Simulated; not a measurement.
# H on Al(111): change of the work function

Wanted: Δφ(θ) for H/Al(111), starting from the fcc site.

Main program and level: unnamed code; plane-wave DFT, PBE, built-in PAW.

This is a report of a sequence of runs, with most program output left out.

**1. Starting point**

The cell holds 4 atoms: 4 Al. Cell: a = 2.864 Å, b = 2.864 Å, c = 25.015 Å, α = 90.0°, β = 90.0°, γ = 60.0°. Vacuum lies along c.

**2. The clean slab**

The bare slab comes first, as the zero from which every change is counted. The two lowest layers are held at bulk places and the upper ones relax. The dipole correction removes the false field that a one-sided slab makes across the periodic vacuum, so each face gets a flat vacuum level of its own.

input.yaml

```yaml
crystal:
  lattice:
    - [2.8637824638, 0.0, 0.0]
    - [1.4318912319, 2.4801083646, 0.0]
    - [0.0, 0.0, 25.0148057707]
  atoms:
    - { symbol: Al, position: [0.0, 0.0, 0.3597869231] }
    - { symbol: Al, position: [0.3333333333, 0.3333333333, 0.4532623077] }
    - { symbol: Al, position: [0.6666666667, 0.6666666667, 0.5467376923] }
    - { symbol: Al, position: [0.0, 0.0, 0.6402130769] }
kpoints:
  mp_grid: { grid: [12, 12, 1] }
hamiltonian:
  xc: pbe
scf:
  occupations: { method: fermi_dirac, width: 0.1 }
  convergence: { dr2_threshold: 1.0e-08 }
efield:
  axis: 3
  dipole_correction: true
  ramp_position: 0.97
  ramp_width: 0.06
relax:
  f_tol: 0.02
  max_steps: 60
  constraints: [{ sites: [0, 1] }]
output:
  write_potential: true
  write_density: true
  volumetric_format: npy
```

Launch:

```
$ dft run input.yaml --threads 2 --pin off --max-ram 3072MiB --backend cpu --events-out ev --progress --plain --runs-dir out
```

Elapsed: 5.4 s, on 2 threads of Arm Neoverse V1, shared host; peak memory 0.35 GiB.

Step by step:

```csv
step,energy less that of the first step (eV),largest force component (eV/Å)
1,0.0000,0.1320
2,-0.0031,0.0570
3,-0.0034,0.0024
```

The run keeps the 6 symmetry operations that it works with, so distortions that break them were not tested.

The atoms that moved most (Å):

```csv
atom,dx,dy,dz,length
Al4,0.000,0.000,-0.057,0.057
Al3,0.000,0.000,-0.053,0.053
```

This step gave:

| Item | Value |
| --- | --- |
| energy at zero smearing | -2149.2508 eV |
| work function, upper face | 4.021 eV |
| dipole along the normal | -7.20e-5 e·Å |

Running mean over 2.338 Å of the planar mean; the ramp of the sawtooth is left out. Table of electron's electrostatic potential energy less the Fermi level by z:

```csv
z (Å),electron's electrostatic potential energy less the Fermi level (eV)
3.5,4.02
4.0,4.02
4.5,4.02
5.0,4.01
5.5,3.99
6.0,3.92
6.5,3.69
7.0,2.91
7.5,0.996
8.0,-1.37
8.5,-3.48
9.0,-4.40
9.5,-4.56
10.0,-4.58
10.5,-4.60
11.0,-4.61
11.5,-4.65
12.0,-4.78
12.5,-4.81
13.0,-4.77
13.5,-4.65
14.0,-4.62
14.5,-4.62
15.0,-4.59
15.5,-4.56
16.0,-4.37
16.5,-3.33
17.0,-1.17
17.5,1.19
18.0,3.02
18.5,3.72
19.0,3.93
19.5,3.99
20.0,4.01
20.5,4.02
21.0,4.02
21.5,4.02
```

The relaxation took 3 steps and lowered the energy by 0.0034 eV; the largest force on the free atoms ends at 0.0024 eV/Å.

The work function of the upper face is 4.02 eV.

**3. The covered slab, k-mesh 6×6×1, coverage 0.25 ML**

System of this step: Al16H (H/Al(111)). The cell holds 17 atoms: 16 Al and 1 H. Cell: a = 5.728 Å, b = 5.728 Å, c = 25.558 Å, α = 90.0°, β = 90.0°, γ = 60.0°. Vacuum lies along c.

The clean slab as it ended is repeated in the plane and the adsorbate is set on one face; the cell's size fixes the coverage, and the k-mesh shrinks with it to keep the sampling density about even. Adsorbate and upper layers relax, since the dipole depends on the height.

input.yaml

```yaml
crystal:
  lattice:
    - [5.7275649276, 0.0, 0.0]
    - [2.8637824638, 4.9602167292, 0.0]
    - [0.0, 0.0, 25.557512226]
  atoms:
    - { symbol: Al, position: [0.0, 0.0, 0.3521469508] }
    - { symbol: Al, position: [0.1666666667, 0.1666666667, 0.4436374124] }
    - { symbol: Al, position: [0.3333333333, 0.3333333333, 0.5330706518] }
    - { symbol: Al, position: [0.0, 0.0, 0.6243765858] }
    - { symbol: Al, position: [0.0, 0.5, 0.3521469508] }
    - { symbol: Al, position: [0.1666666667, 0.6666666667, 0.4436374124] }
    - { symbol: Al, position: [0.3333333333, 0.8333333333, 0.5330706518] }
    - { symbol: Al, position: [0.0, 0.5, 0.6243765858] }
    - { symbol: Al, position: [0.5, 0.0, 0.3521469508] }
    - { symbol: Al, position: [0.6666666667, 0.1666666667, 0.4436374124] }
    - { symbol: Al, position: [0.8333333333, 0.3333333333, 0.5330706518] }
    - { symbol: Al, position: [0.5, 0.0, 0.6243765858] }
    - { symbol: Al, position: [0.5, 0.5, 0.3521469508] }
    - { symbol: Al, position: [0.6666666667, 0.6666666667, 0.4436374124] }
    - { symbol: Al, position: [0.8333333333, 0.8333333333, 0.5330706518] }
    - { symbol: Al, position: [0.5, 0.5, 0.6243765858] }
    - { symbol: H, position: [0.1666666667, 0.1666666667, 0.6478530492] }
kpoints:
  mp_grid: { grid: [6, 6, 1] }
hamiltonian:
  xc: pbe
scf:
  occupations: { method: fermi_dirac, width: 0.1 }
  convergence: { dr2_threshold: 1.0e-08 }
efield:
  axis: 3
  dipole_correction: true
  ramp_position: 0.97
  ramp_width: 0.06
relax:
  f_tol: 0.02
  max_steps: 60
  constraints: [{ sites: [0, 1, 4, 5, 8, 9, 12, 13] }]
output:
  dos: { projected: true, e_range: [-8, 4] }
  write_potential: true
  write_density: true
  volumetric_format: npy
  elf: true
```

Wall time 43 s (2 threads); peak memory 0.81 GiB; 85 s of CPU time.

Step by step:

```csv
step,energy less that of the first step (eV),largest force component (eV/Å)
1,0.0000,0.8782
2,-0.1640,0.3922
3,-0.1995,0.0712
4,-0.2006,0.0089
```

The run keeps the 6 symmetry operations that it works with, so distortions that break them were not tested.

The atoms that moved most (Å):

```csv
atom,dx,dy,dz,length
H17,0.000,0.000,0.304,0.304
Al4,-0.040,-0.023,-0.006,0.046
Al12,0.040,-0.023,-0.006,0.046
Al8,0.000,0.046,-0.006,0.046
Al15,0.000,0.000,-0.039,0.039
Al11,0.007,-0.004,0.027,0.028
Al3,-0.007,-0.004,0.027,0.028
Al7,0.000,0.008,0.027,0.028
```

The relaxed structure:

```xyz
17
Lattice="5.7276 0.0000 0.0000 2.8638 4.9602 0.0000 0.0000 0.0000 25.5575" Properties=species:S:1:pos:R:3
Al    0.0000    0.0000    9.0000
Al    1.4319    0.8267   11.3383
Al    2.8571    1.6495   13.6512
Al   -0.0398   -0.0230   15.9518
Al    1.4319    2.4801    9.0000
Al    2.8638    3.3068   11.3383
Al    4.2957    4.1412   13.6512
Al    1.4319    2.5261   15.9518
Al    2.8638    0.0000    9.0000
Al    4.2957    0.8267   11.3383
Al    5.7342    1.6495   13.6512
Al    2.9036   -0.0230   15.9518
Al    4.2957    2.4801    9.0000
Al    5.7276    3.3068   11.3383
Al    7.1595    4.1335   13.5852
Al    4.2957    2.4801   15.9517
H     1.4319    0.8267   16.8613
```

This step gave:

```
energy at zero smearing        : -8612.6327 eV
work function, upper face      : 3.943 eV
work function, lower face      : 4.059 eV
dipole along the normal        : 0.01823 e·Å
step between the vacuum levels : -0.1161 eV
```

Running mean over 2.338 Å of the planar mean; the ramp of the sawtooth is left out. The electron's electrostatic potential energy less the Fermi level by z:

z (Å), electron's electrostatic potential energy less the Fermi level (eV) and a bar from the least value:
```
      3.0       4.06 ##############################
      3.5       4.06 ##############################
      4.0       4.06 ##############################
      4.5       4.06 ##############################
      5.0       4.05 ##############################
      5.5       4.03 ##############################
      6.0       3.96 ##############################
      6.5       3.73 #############################
      7.0       2.94 ##########################
      7.5       1.02 ####################
      8.0      -1.35 ############
      8.5      -3.46 ####
      9.0      -4.39 #
      9.5      -4.55 #
     10.0      -4.57 #
     10.5      -4.59 #
     11.0      -4.60 #
     11.5      -4.64 
     12.0      -4.74 
     12.5      -4.77 
     13.0      -4.74 
     13.5      -4.65 
     14.0      -4.66 
     14.5      -4.71 
     15.0      -4.72 
     15.5      -4.75 
     16.0      -4.69 
     16.5      -3.69 ####
     17.0      -1.52 ###########
     17.5       0.86 ###################
     18.0       2.79 ##########################
     18.5       3.62 #############################
     19.0       3.85 #############################
     19.5       3.92 ##############################
     20.0       3.94 ##############################
     20.5       3.94 ##############################
     21.0       3.94 ##############################
     21.5       3.94 ##############################
     22.0       3.94 ##############################
     22.5       3.94 ##############################
```

The density of states has structure finer than the step of the table below, so its rows give means over 0.25 eV, whole bins alone (the curve runs from -8 to 1.98 eV). Peaks (eV: height): -5.020: 15.9, -4.900: 12.1, -3.790: 14.6, -1.950: 12.8, 0.300: 14.9, 0.420: 12.1, 1.230: 14.1.

Density of states against energy, zero at the Fermi level; means over each step:

energy (eV), density of states (states/eV a cell) and a bar from the least value:
```
    -7.75        3.5 #####
    -7.50        4.1 #######
    -7.25        3.6 #####
    -7.00        2.5 
    -6.75        4.8 ##########
    -6.50        3.8 ######
    -6.25        5.2 #############
    -6.00        3.9 ######
    -5.75        3.4 ####
    -5.50        4.0 #######
    -5.25        3.8 ######
    -5.00        8.1 ##########################
    -4.75        5.6 ##############
    -4.50        3.0 ##
    -4.25        5.3 #############
    -4.00        3.3 ###
    -3.75        7.6 ########################
    -3.50        4.6 ##########
    -3.25        6.3 ##################
    -3.00        6.1 #################
    -2.75        5.4 #############
    -2.50        7.0 #####################
    -2.25        6.1 #################
    -2.00        6.6 ###################
    -1.75        5.7 ###############
    -1.50        5.1 ############
    -1.25        6.4 ##################
    -1.00        6.9 #####################
    -0.75        6.3 ##################
    -0.50        7.5 #######################
    -0.25        7.4 #######################
     0.00        6.6 ###################
     0.25        7.8 ########################
     0.50        9.0 ##############################
     0.75        7.6 #######################
     1.00        6.5 ##################
     1.25        7.8 #########################
     1.50        6.8 ####################
     1.75        5.5 ##############
```

Projected DOS per atom over height of the atomic layer and energy from the Fermi level. Layers: Al4 Al4 Al4 Al4 H from below.

Ten even steps from '0' (0.045 states/eV) to '9' (0.546 states/eV), each cell a mean:
```
75570
77770
87680
98790
86670
96670
77771
65550
75560
76670
67760
65551
76670
44441
34530
76671
33331
34421
45542
33332
34431
23332
```
Columns: height of the atomic layer (Å) from 9 to 16.9 (not evenly spaced); rows upwards: energy from the Fermi level (eV) from -7.96 to 1.95.

Electrostatic potential energy in the ca plane at fractional y = 0.167, with atoms of Al and H within 0.2 Å of it. With pseudopotentials it is smooth inside the atoms' cores, unlike the true potential.

Ten even steps from '0' (-16 eV) to '9' (4 eV), each cell a mean:
```
41147877678863114775214789999999999999999999
41147877678863114774214689999999999999999999
64467752135775446776446789999999999999999999
77777610102677778887777899999999999999999999
88887503520688888998888999999999999999999999
87787501311688788888778999999999999999999999
76677630004776567887657899999999999999999999
52357775457764235775324789999999999999999999
31147887778863014764214689999999999999999999
52357775457764225775335789999999999999999999
76677630004776567887666689999999999999999999
88887501311688778888774138999999999999999999
88887403520688888998873018999999999999999999
77777610102677778888776368999999999999999999
64467752136775446776546789999999999999999999
```
Columns run along c (16.0 Å, from fractional 0.33 to 0.95 of the cell; values clipped at the 3rd and 97th percentile), rows up along a (5.7 Å). Atoms in or near the plane, at fractional coordinates: Al at (0.44, 0.17), Al at (0.44, 0.67), H at (0.66, 0.17).

ELF in the ca plane at fractional y = 0.167, with atoms of Al and H within 0.2 Å of it. It is the smooth field of the valence electrons, not physical close to the nuclei.

Ten even steps from '0' (0.00) to '9' (1.00), each cell a mean:
```
76554455654455456666444432000000000000000000
76554455654455456666556532100000000000000000
77655555455555555445677642100000000000000000
66655641015655554334677653100000000000000000
55555630204655543223567653100000000000000000
66555630104655543223567653100000000000000000
66655553235556654344677643100000000000000000
76554555555555555556666542100000000000000000
76544455554454456666545431000000000000000000
76654555555555556655445542100000000000000000
67655553235556555443357886310000000000000000
56555630104665543322269999620000000000000000
55555630204665543222269999720000000000000000
66655541015655554332358998510000000000000000
77655555455555555554446664200000000000000000
```
Columns run along c (16.0 Å, from fractional 0.33 to 0.95 of the cell), rows up along a (5.7 Å). Atoms in or near the plane, at fractional coordinates: Al at (0.44, 0.17), Al at (0.44, 0.67), H at (0.66, 0.17).

Valence density in the ca plane at fractional y = 0.167, with atoms of Al and H within 0.2 Å of it. It is the smooth field of the valence electrons, not physical close to the nuclei.

Ten steps, logarithmic in the rise over the least value, from '0' (0.0 e/Å³) to '9' (1.3 e/Å³), each cell a mean:
```
56655555655556666666555543100000000000000000
56655555655556666666665542100000000000000000
56655566566556665555665532100000000000000000
55655655456656655555565432100000000000000000
55555654345655555455555432100000000000000000
55555654445655555555565432100000000000000000
56655565556656655555665532100000000000000000
56655556665556666556665532100000000000000000
56655555655555566666655542100000000000000000
56655556665556666555566543200000000000000000
56655565556656665555566764210000000000000000
55555654445665555555568985310000000000000000
55555654345665555545568985310000000000000000
55655655456656655555567875210000000000000000
56655566566556665555566653210000000000000000
```
Columns run along c (16.0 Å, from fractional 0.33 to 0.95 of the cell), rows up along a (5.7 Å). Atoms in or near the plane, at fractional coordinates: Al at (0.44, 0.17), Al at (0.44, 0.67), H at (0.66, 0.17).

The relaxation took 4 steps and lowered the energy by 0.20 eV; the largest force on the free atoms ends at 0.0089 eV/Å.

By hand: a sheet of dipoles makes a step −p/(ε₀A) in the electron's potential. With e/ε₀ = 180.95 V·Å, p = 0.01823 e·Å and A = 28.41 Å², that is −180.95 × (0.01823) / 28.41 = -0.116 eV, and the two vacuum levels of the run differ by -0.116 eV.

The covered face has 3.94 eV, -0.08 eV against the clean one; the bare back face has moved by +0.04 eV, a measure of how thin the slab is.

**4. Adsorbate added, k-mesh 12×12×1, coverage 1 ML**

System of this step: Al4H (H/Al(111)). The cell holds 5 atoms: 4 Al and 1 H. Cell: a = 2.864 Å, b = 2.864 Å, c = 25.558 Å, α = 90.0°, β = 90.0°, γ = 60.0°. Vacuum lies along c.

Another coverage, to see how the dipoles act on each other as their distance changes.

input.yaml, the sections that differ from step 3:

```yaml
crystal:
  lattice:
    - [2.8637824638, 0.0, 0.0]
    - [1.4318912319, 2.4801083646, 0.0]
    - [0.0, 0.0, 25.557512226]
  atoms:
    - { symbol: Al, position: [0.0, 0.0, 0.3521469508] }
    - { symbol: Al, position: [0.3333333333, 0.3333333333, 0.4436374124] }
    - { symbol: Al, position: [0.6666666667, 0.6666666667, 0.5330706518] }
    - { symbol: Al, position: [0.0, 0.0, 0.6243765858] }
    - { symbol: H, position: [0.3333333333, 0.3333333333, 0.6478530492] }
kpoints:
  mp_grid: { grid: [12, 12, 1] }
relax:
  f_tol: 0.02
  max_steps: 60
  constraints: [{ sites: [0, 1] }]
output:
  write_potential: true
  write_density: true
  volumetric_format: npy
# hamiltonian, scf, efield: as in step 3
```

It took 11 s on 2 threads; peak memory 0.36 GiB; 21 s of CPU time.

[end of part 1 of 2]

[Logs are printed without paths, hosts, clocks, repeated set-up lines and the standing remarks that a program may print on its own settings, such as how far it seeks lower states.]

[Hosts, paths, dates, database ids (printed as entryN), source tags and the programs' standing remarks are cut or masked in the printed files.]

[Maps of the electrostatic potential energy from the program leave out the sawtooth potential of an applied field or a dipole correction, so their vacuum need not be flat; planar profiles and work functions include it.]

[The density of states shown here was stored with 400 of the rows of the run's finer table, so its peaks can read low, often by over a quarter, or be missed, and its means over a window can be off by a tenth or more.]
